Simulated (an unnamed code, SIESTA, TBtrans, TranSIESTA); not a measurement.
## Transport through two Ta(100) faces with their outer planes 4.4 Å apart

Aim: how much does the transmission of two Ta(100) faces with their outer planes 4.4 Å apart hang on the level of theory, and what does each level cost? The current runs along the third cell vector; the first and last atoms are layers of the leads.

Calculated with SIESTA 5.4.2, TranSIESTA 5.4.2, TBtrans 5.4.2 and the unnamed code; PBE, numerical atomic orbitals (DZP), PseudoDojo norm-conserving files converted to PSML; other levels are named step by step, in the first sound run; inputs show where later runs differ.

### Step 1. The structure

The cell holds 12 atoms: 12 Ta. Its edges and angles: a = 3.320 Å, b = 3.320 Å, c = 22.660 Å, α = 90.0°, β = 90.0°, γ = 90.0°. Regions: left electrode layer, 4 atoms (4 Ta); scattering region, 4 atoms (4 Ta); right electrode layer, 4 atoms (4 Ta). The structure's axis is c.

As a file:

```
Ta
1.0
     3.32000    0.00000    0.00000
     0.00000    3.32000    0.00000
     0.00000    0.00000   22.66000
Ta
12
Direct
  0.00000 0.00000 0.03663
  0.50000 0.50000 0.10989
  0.00000 0.00000 0.18314
  0.50000 0.50000 0.25640
  0.00000 0.00000 0.32966
  0.50000 0.50000 0.40291
  0.00000 0.00000 0.59709
  0.50000 0.50000 0.67034
  0.00000 0.00000 0.74360
  0.50000 0.50000 0.81686
  0.00000 0.00000 0.89011
  0.50000 0.50000 0.96337
```

### Step 2. Bulk run of the lead

The half-infinite leads enter through self-energies, which come from the Hamiltonian of one bulk principal layer. This run also gives the lead's Fermi level, to which the junction is matched.

ELEC.fdf reads:

```
SystemLabel ELEC
NumberOfAtoms 4
NumberOfSpecies 1
%block ChemicalSpeciesLabel
  1 73 Ta
%endblock ChemicalSpeciesLabel
LatticeConstant 1.0 Ang
%block LatticeVectors
  3.320000 0.000000 0.000000
  0.000000 3.320000 0.000000
  0.000000 0.000000 6.640000
%endblock LatticeVectors
AtomicCoordinatesFormat Ang
%block AtomicCoordinatesAndAtomicSpecies
  0.000000 0.000000 0.830000 1
  1.660000 1.660000 2.490000 1
  0.000000 0.000000 4.150000 1
  1.660000 1.660000 5.810000 1
%endblock AtomicCoordinatesAndAtomicSpecies
XC.Functional GGA
XC.Authors PBE
PAO.BasisSize DZP
PAO.EnergyShift 0.01 Ry
PAO.SplitNorm 0.15
Mesh.Cutoff 300 Ry
ElectronicTemperature 300 K
Spin non-polarized
MaxSCFIterations 200
SCF.MustConverge true
SCF.DM.Tolerance 0.0001
SCF.H.Tolerance 0.001 eV
SCF.Mixer.Method Pulay
SCF.Mixer.Weight 0.05
SCF.Mixer.History 10
WriteMullikenPop 1
%block kgrid.MonkhorstPack
  8 0 0 0.0
  0 8 0 0.0
  0 0 14 0.0
%endblock kgrid.MonkhorstPack
Diag.ParallelOverK true
TS.HS.Save true
TS.DE.Save true
```

The run is started by

```bash
$ OMP_NUM_THREADS=1 mpirun -n 4 siesta ELEC.fdf > dzp.lead.out
```

Log:

```text
[set-up: chosen lines alone; mixer, timer, moment and ruler lines and repeats of a warning are left out throughout]
                           *  WELCOME TO SIESTA  *
reinit: Reading from file ELEC.fdf
reinit: System Label: ELEC
Semicore shell(s) with  8 electrons included in the valence for Ta
%block PAO.Basis                 # Define Basis set
# WARNING: This information might be incomplete!
Ta                    5                    # Species label, number of l-shells
 n=5   0   1                         # n, l, Nzeta
   2.856
   1.000
 n=6   0   2                         # n, l, Nzeta
   6.776      5.012
   1.000      1.000
 n=5   1   1                         # n, l, Nzeta
   3.407
   1.000
 n=6   1   1                         # n, l, Nzeta
   6.776
   1.000
 n=5   2   2                         # n, l, Nzeta
   6.057      4.231
   1.000      1.000
%endblock PAO.Basis
siesta: System type = bulk
initatomlists: Number of atoms, orbitals, and projectors:      4    76   128
redata: Spin configuration                          = none
redata: Mesh Cutoff                                 =   300.0000 Ry
redata: Max. number of SCF Iter                     =      200
Total number of electrons:    52.000000
siesta: k-grid: Number of k-points = 488
Attempting to read DM from file... Failed...
InitMesh: MESH = 36 x 36 x 72 = 93312
InitMesh: Mesh cutoff (required, used) =   300.000   324.961 Ry
[...]
iscf     Eharris(eV)        E_KS(eV)     FreeEng(eV)     dDmax    Ef(eV) dHmax(eV)
   scf:    1    -7079.882229    -7080.986430    -7080.995951  0.721360 -2.813639  5.249567
   scf:    2    -7081.614792    -7081.302763    -7081.312344  0.018899 -2.862036  4.854755
   scf:    3    -7084.345432    -7083.163192    -7083.175221  0.196154 -3.539033  0.037239
   scf:    4    -7083.164395    -7083.163971    -7083.176014  0.003818 -3.524208  0.073413
   scf:    5    -7083.165109    -7083.164562    -7083.176631  0.010390 -3.538685  0.011110
   scf:    6    -7083.164573    -7083.164568    -7083.176637  0.000229 -3.539358  0.008370
   scf:    7    -7083.164569    -7083.164569    -7083.176640  0.001043 -3.542762  0.001549
mix: Pulay -- inversion failed, > SVD [rank/size] 3 / 6
   scf:    8    -7083.164570    -7083.164570    -7083.176641  0.000106 -3.542356  0.000254
   scf:    9    -7083.164570    -7083.164570    -7083.176641  0.000009 -3.542322  0.000135
SCF Convergence by DM+H criterion
max |DM_out - DM_in|         :     0.0000092798
max |H_out - H_in|      (eV) :     0.0001352055
SCF cycle converged after 9 iterations
[...]
siesta: E_KS(eV) =            -7083.1646
[...]
Max    0.000000    constrained
[...]
siesta: Final energy (eV):
siesta:  Band Struct. =   -1572.855929
siesta:       Kinetic =    1859.616721
siesta:       Hartree =     801.902644
siesta:         Edftu =       0.000000
siesta:       Eso     =       0.000000
siesta:    Ext. field =       0.000000
siesta:         Exch. =   -1497.572097
siesta:         Corr. =    -111.235603
siesta:     Bulk bias =       0.000000
siesta:   Exch.-corr. =   -1608.807700
siesta:  Ion-electron =   -3929.164748
siesta:       Ion-ion =   -4206.711487
siesta:       Ekinion =       0.000000
siesta: D3 dispersion =       0.000000
siesta:         Total =   -7083.164570
siesta:         Fermi =      -3.542322
[...]
WARNING: BASIS_ENTHALPY and BASIS_HARRIS_ENTHALPY files are deprecated. They will be removed in future releases.
[...]
Mulliken Atomic Populations:
Atom #   charge [q] valence [e]  Species
     1    -0.000000   13.000000  Ta
     2    -0.000000   13.000000  Ta
     3     0.000000   13.000000  Ta
     4     0.000000   13.000000  Ta
--------------------
 Total    -0.000000
[...]
Job completed
Job completed
```

Elapsed: 14 s, on 4 MPI ranks of Arm Neoverse V1, shared host; peak memory 0.7 GiB.

Numbers from this step:

```
free energy                                    : -7083.1766 eV
Fermi energy                                   : -3.542 eV
orbitals                                       : 76
largest coupling past the next principal layer : 0 eV
```

SIESTA lists orbital radii in bohr. The longest on the lead's atoms, 6.78 bohr, is 3.59 Å, so two such orbitals overlap up to 7.17 Å; the nearest atoms of layers two apart are 8.63 Å apart. The projectors of the pseudopotentials let the Hamiltonian reach a little farther than the overlap.

The open system couples each principal layer to its neighbours alone. The stored Hamiltonian has no element past the next layer.

### Step 3. Self-consistent junction, 0 V, case PBE, DZP

This step: PBE, numerical atomic orbitals (DZP), PseudoDojo norm-conserving files converted to PSML; open system by non-equilibrium Green functions (TranSIESTA 5.4.2).

The scattering region is made self-consistent with the leads attached; the density comes from a contour in the complex plane, and the charge is free to flow in or out.

DEV.fdf reads:

```
SystemLabel DEV
NumberOfAtoms 12
NumberOfSpecies 1
%block ChemicalSpeciesLabel
  1 73 Ta
%endblock ChemicalSpeciesLabel
LatticeConstant 1.0 Ang
%block LatticeVectors
  3.320000 0.000000 0.000000
  0.000000 3.320000 0.000000
  0.000000 0.000000 22.660000
%endblock LatticeVectors
AtomicCoordinatesFormat Ang
%block AtomicCoordinatesAndAtomicSpecies
  0.000000 0.000000 0.830000 1
  1.660000 1.660000 2.490000 1
  0.000000 0.000000 4.150000 1
  1.660000 1.660000 5.810000 1
  0.000000 0.000000 7.470000 1
  1.660000 1.660000 9.130000 1
  0.000000 0.000000 13.530000 1
  1.660000 1.660000 15.190000 1
  0.000000 0.000000 16.850000 1
  1.660000 1.660000 18.510000 1
  0.000000 0.000000 20.170000 1
  1.660000 1.660000 21.830000 1
%endblock AtomicCoordinatesAndAtomicSpecies
XC.Functional GGA
XC.Authors PBE
PAO.BasisSize DZP
PAO.EnergyShift 0.01 Ry
PAO.SplitNorm 0.15
Mesh.Cutoff 300 Ry
ElectronicTemperature 300 K
Spin non-polarized
MaxSCFIterations 200
SCF.MustConverge true
SCF.DM.Tolerance 0.002
SCF.H.Tolerance 0.03 eV
TS.SCF.DM.Tolerance 0.0001
TS.SCF.H.Tolerance 2.205e-04 Ry
SCF.Mixer.Method Pulay
SCF.Mixer.Weight 0.05
SCF.Mixer.History 10
WriteMullikenPop 1
%block kgrid.MonkhorstPack
  8 0 0 0.0
  0 8 0 0.0
  0 0 2 0.0
%endblock kgrid.MonkhorstPack
%block TS.Elecs
  Left
  Right
%endblock TS.Elecs
%block TS.Elec.Left
  HS ELEC.TSHS
  DM-init bulk
  chemical-potential Left
  semi-inf-direction -A3
  electrode-position 1
  bulk true
  Eta 0.0001 eV
  Out-of-core true
  tbt.Out-of-core false
%endblock TS.Elec.Left
%block TS.Elec.Right
  HS ELEC.TSHS
  DM-init bulk
  chemical-potential Right
  semi-inf-direction +A3
  electrode-position end -1
  bulk true
  Eta 0.0001 eV
  Out-of-core true
  tbt.Out-of-core false
%endblock TS.Elec.Right
%block TS.ChemPots
  Left
  Right
%endblock TS.ChemPots
%block TS.ChemPot.Left
  mu V/2
  contour.eq
    begin
      C-Left
      T-Left
    end
%endblock TS.ChemPot.Left
%block TS.Contour.C-Left
  part circle
  from -90.0 eV + V/2 to -10 kT + V/2
  points 40
  method g-legendre
%endblock TS.Contour.C-Left
%block TS.Contour.T-Left
  part tail
  from prev to inf
  points 10
  method g-fermi
%endblock TS.Contour.T-Left
%block TS.ChemPot.Right
  mu -V/2
  contour.eq
    begin
      C-Right
      T-Right
    end
%endblock TS.ChemPot.Right
%block TS.Contour.C-Right
  part circle
  from -90.0 eV - V/2 to -10 kT - V/2
  points 40
  method g-legendre
%endblock TS.Contour.C-Right
%block TS.Contour.T-Right
  part tail
  from prev to inf
  points 10
  method g-fermi
%endblock TS.Contour.T-Right
TS.Elecs.Neglect.Principal true
TS.Contours.Eq.Pole 2.5 eV
%block TS.Contours.nEq
  neq
%endblock TS.Contours.nEq
%block TS.Contour.nEq.neq
  part line
  from -|V|/2 - 5 kT to |V|/2 + 5 kT
  delta 0.02 eV
  method mid-rule
%endblock TS.Contour.nEq.neq
Diag.ParallelOverK true
SaveElectrostaticPotential true
DM.UseSaveDM true
SolutionMethod transiesta
TS.Voltage 0 eV
TS.SCF.dQ.Converge false
TS.Contours.nEq.Eta 0.005 eV
```

The run is started by

```bash
$ OMP_NUM_THREADS=1 mpirun -n 4 siesta DEV.fdf > dzp.scf0.out
```

Log:

```text
[set-up: chosen lines alone; mixer, timer, moment and ruler lines and repeats of a warning are left out throughout]
                           *  WELCOME TO SIESTA  *
reinit: Reading from file DEV.fdf
reinit: System Label: DEV
Semicore shell(s) with  8 electrons included in the valence for Ta
# WARNING: This information might be incomplete!
siesta: System type = bulk
initatomlists: Number of atoms, orbitals, and projectors:     12   228   384
redata: Spin configuration                          = none
redata: Mesh Cutoff                                 =   300.0000 Ry
redata: Max. number of SCF Iter                     =      200
Total number of electrons:   156.000000
siesta: k-grid: Number of k-points = 77
Electrode: Left has very few k-points in the semi-infinite direction, at least 20 is recommended.
ts: Voltage                                         =    0.0000 Volts
ts: Electronic temperature                          =  300.000000 K
ts: Solution method                                 =    BTD
ts:           >> Electrodes <<
ts: >> Left
ts:   Semi-infinite direction for electrode         = negative wrt. E3
ts:   Chemical shift                                =    0.000000 eV
ts:   Electronic temperature                        =  300.000000 K
ts:   Bulk H, S in electrode region                 =    T
ts: >> Right
ts:   Semi-infinite direction for electrode         = positive wrt. E3
ts:   Chemical shift                                =    0.000000 eV
ts:   Electronic temperature                        =  300.000000 K
ts:   Bulk H, S in electrode region                 =    T
ts:            >> Residual contour <<
ts:    Number of poles                              =   16
ts:          >> Equilibrium contour <<
 Left principal cell is perfect!
 Right principal cell is perfect!
Attempting to read DM, EDM from TSDE file... Failed...
Attempting to read DM from file... Failed...
transiesta: Initialization run using siesta
InitMesh: MESH = 36 x 36 x 240 = 311040
InitMesh: Mesh cutoff (required, used) =   300.000   310.031 Ry
[...]
iscf     Eharris(eV)        E_KS(eV)     FreeEng(eV)     dDmax    Ef(eV) dHmax(eV)
   scf:    1   -21062.641915   -21179.366730   -21179.392460  0.786450 -2.637386 89.769264
   scf:    2   -16131.714672   -19721.168721   -19721.192508  1.055799 -4.293160443.144572
   scf:    3   -21183.487501   -21238.413537   -21238.438835  0.899636 -2.815226 16.310918
   scf:    4   -21239.411181   -21238.994021   -21239.020150  0.043406 -2.870702 18.463121
   scf:    5   -21242.990934   -21241.175744   -21241.205117  0.093795 -3.077591 16.860463
   scf:    6   -21175.645559   -21225.026125   -21225.062395  0.146587 -3.636477 51.380708
   scf:    7   -19007.830109   -20411.273657   -20411.314316  0.494980 -4.221732327.253728
   scf:    8   -21380.360358   -21238.557325   -21238.590315  0.533681 -3.626855 28.760330
   scf:    9   -21226.200655   -21232.882114   -21232.916661  0.016853 -3.685575 40.411461
   scf:   10   -21232.939721   -21232.910962   -21232.945535  0.000310 -3.685484 40.331291
   scf:   11   -21239.618988   -21236.429193   -21236.463198  0.009136 -3.656931 33.685183
   scf:   12   -21248.736027   -21244.509950   -21244.541284  0.045823 -3.632485 11.804516
   scf:   13   -21245.787914   -21245.426259   -21245.457529  0.009875 -3.601762  3.228387
   scf:   14   -21245.513305   -21245.615981   -21245.647190  0.016949 -3.611391  1.591154
   scf:   15   -21245.057038   -21245.400331   -21245.431755  0.007831 -3.619087  5.476115
   scf:   16   -21245.317613   -21245.359818   -21245.391287  0.001071 -3.621164  5.927927
   scf:   17   -21245.651968   -21245.524201   -21245.555619  0.003745 -3.624531  3.755464
   scf:   18   -21245.656490   -21245.601893   -21245.633359  0.003207 -3.627695  2.040589
   scf:   19   -21245.640388   -21245.633232   -21245.664728  0.002838 -3.633392  0.266526
   scf:   20   -21245.632686   -21245.633557   -21245.665078  0.000723 -3.636305  0.142899
   scf:   21   -21245.633564   -21245.633699   -21245.665219  0.000314 -3.635824  0.054920
   scf:   22   -21245.633166   -21245.633552   -21245.665123  0.000715 -3.638022  0.124601
   scf:   23   -21245.633657   -21245.633674   -21245.665254  0.000253 -3.637955  0.008754
SCF Convergence by DM+H criterion
max |DM_out - DM_in|         :     0.0002529669
max |H_out - H_in|      (eV) :     0.0087544226
SCF cycle converged after 23 iterations
[...]
*  WELCOME TO TRANSIESTA  *
[...]
transiesta: Initializing bulk DM in electrodes.
[...]
transiesta: Charge distribution, target =    156.00000
Total charge                  [Q]  :    155.97165
Device                        [D]  :     50.09195
Left                          [E1] :    49.98545
Left                 / device [C1] :     1.94712
Right                         [E2] :    49.98545
Right                / device [C2] :     1.94712
Other                         [O]  :      2.01455
Excess charge                [dQ]  : -2.83543E-02
ts-q:         D        E1        C1        E2        C2         dQ
[... further lines left out ...]
ts-q:    50.184    49.985     1.951    49.985     1.949  0.692E-01
ts-scf:   25   -25948.096991   -25949.322966   -25949.322966  0.025816 -3.637955  0.858365
ts-q:    50.190    49.985     1.948    49.985     1.949  0.720E-01
ts-scf:   26   -25949.049189   -25949.186397   -25949.186397  0.002894 -3.637955  0.874445
ts-q:    50.138    49.985     1.933    49.985     1.933 -0.978E-02
ts-scf:   27   -25947.250658   -25948.242472   -25948.242472  0.018931 -3.637955  0.116326
ts-q:    50.168    49.985     1.942    49.985     1.942  0.369E-01
ts-scf:   28   -25949.414173   -25948.829633   -25948.829633  0.010879 -3.637955  0.449423
ts-q:    50.146    49.985     1.935    49.985     1.935  0.961E-03
ts-scf:   29   -25947.963464   -25948.403659   -25948.403659  0.008074 -3.637955  0.024278
ts-q:    50.143    49.985     1.935    49.985     1.935 -0.116E-02
ts-scf:   30   -25948.267519   -25948.335935   -25948.335935  0.000729 -3.637955  0.010194
ts-q:    50.143    49.985     1.935    49.985     1.935 -0.539E-03
ts-scf:   31   -25948.346080   -25948.340910   -25948.340910  0.000106 -3.637955  0.002844
ts-q:    50.143    49.985     1.936    49.985     1.936 -0.518E-04
ts-scf:   32   -25948.358076   -25948.349417   -25948.349417  0.000157 -3.637955  0.005027
ts-q:    50.143    49.985     1.935    49.985     1.935 -0.103E-02
ts-scf:   33   -25948.319023   -25948.334378   -25948.334378  0.000341 -3.637955  0.008354
ts-q:    50.144    49.985     1.936    49.985     1.936  0.109E-02
ts-scf:   34   -25948.389170   -25948.361456   -25948.361456  0.000388 -3.637955  0.017051
ts-q:    50.143    49.985     1.936    49.985     1.935 -0.385E-03
ts-scf:   35   -25948.321188   -25948.341557   -25948.341557  0.000319 -3.637955  0.001246
ts-q:    50.143    49.985     1.936    49.985     1.936 -0.268E-03
ts-scf:   36   -25948.344182   -25948.342851   -25948.342851  0.000030 -3.637955  0.000583
SCF Convergence by DM+H criterion
max |DM_out - DM_in|         :     0.0000301704
max |H_out - H_in|      (eV) :     0.0005825189
     Q(TS) - Q(dev)          :    -0.0002675803
SCF cycle converged after 36 iterations
[...]
siesta: E_KS(eV) =           -21245.7269
[...]
Max    0.952919    constrained
[...]
Max    0.948163    constrained
[...]
transiesta: Charge distribution, target =    156.00000
Total charge                  [Q]  :    155.99973
Device                        [D]  :     50.14326
Left                          [E1] :    49.98545
Left                 / device [C1] :     1.93551
Right                         [E2] :    49.98545
Right                / device [C2] :     1.93551
Other                         [O]  :      2.01455
Excess charge                [dQ]  : -2.67580E-04
[...]
siesta: Final energy (eV):
siesta:  Band Struct. =   -4758.807072
siesta:       Kinetic =    5563.740984
siesta:       Hartree =    7833.810680
siesta:         Edftu =       0.000000
siesta:       Eso     =       0.000000
siesta:    Ext. field =       0.000000
siesta:         Exch. =   -4486.469562
siesta:         Corr. =    -332.023694
siesta:     Bulk bias =       0.000000
siesta:   Exch.-corr. =   -4818.493255
siesta:  Ion-electron =  -22679.287474
siesta:       Ion-ion =   -7145.497875
siesta:       Ekinion =       0.000000
siesta: D3 dispersion =       0.000000
siesta:         Total =  -21245.726940
ts:         E-dN  =       0.000000
ts:     Band Stru =   -1630.395805
ts:       Kinetic =    1865.364116
ts:      Ion-elec =  -23683.526518
ts:         Total =  -25948.342851
siesta:         Fermi =      -3.637955
siesta: Atomic forces (eV/Ang):
siesta:      1   -0.000000    0.000000    0.002243
siesta:      2   -0.000000    0.000000    0.025841
siesta:      3    0.000001    0.000003    0.023432
siesta:      4   -0.000001   -0.000003    0.952918
siesta:      5   -0.000001   -0.000000    0.453381
siesta:      6    0.000000   -0.000000   -0.948159
siesta:      7    0.000000   -0.000000    0.948163
siesta:      8   -0.000001   -0.000000   -0.453360
siesta:      9   -0.000001   -0.000003   -0.952919
siesta:     10    0.000001    0.000003   -0.023446
siesta:     11   -0.000000    0.000000   -0.025846
siesta:     12   -0.000000    0.000000   -0.002249
siesta: ----------------------------------------
siesta:    Tot    0.000000    0.000000    0.000000
[...]
WARNING: BASIS_ENTHALPY and BASIS_HARRIS_ENTHALPY files are deprecated. They will be removed in future releases.
[...]
Mulliken Atomic Populations:
Atom #   charge [q] valence [e]  Species
     1    -0.000000   13.000000  Ta
     2    -0.000039   13.000039  Ta
     3     0.000223   12.999777  Ta
     4     0.039335   12.960665  Ta
     5    -0.143872   13.143872  Ta
     6     0.104486   12.895514  Ta
     7     0.104487   12.895513  Ta
     8    -0.143873   13.143873  Ta
     9     0.039336   12.960664  Ta
    10     0.000223   12.999777  Ta
    11    -0.000039   13.000039  Ta
    12    -0.000000   13.000000  Ta
--------------------
 Total     0.000268
[...]
Job completed
Job completed
```

It took 2.9 min on 4 MPI ranks; peak memory 0.93 GiB.

Numbers from this step:

```yaml
orbitals: 228
excess_charge_of_the_open_region: -2.68e-4 e
```

The open region is not held to a fixed charge; it ends 2.7e-4 electron under neutrality, which is small.

[end of part 1 of 5]

[Logs are printed without paths, hosts, clocks, repeated set-up lines and the standing remarks that a program may print on its own settings, such as how far it seeks lower states.]

[Hosts, paths, dates, database ids (printed as entryN), source tags and the programs' standing remarks are cut or masked in the printed files.]

[The hand estimate by Mott's formula is printed only where it lies within 25 % of the full integral.]
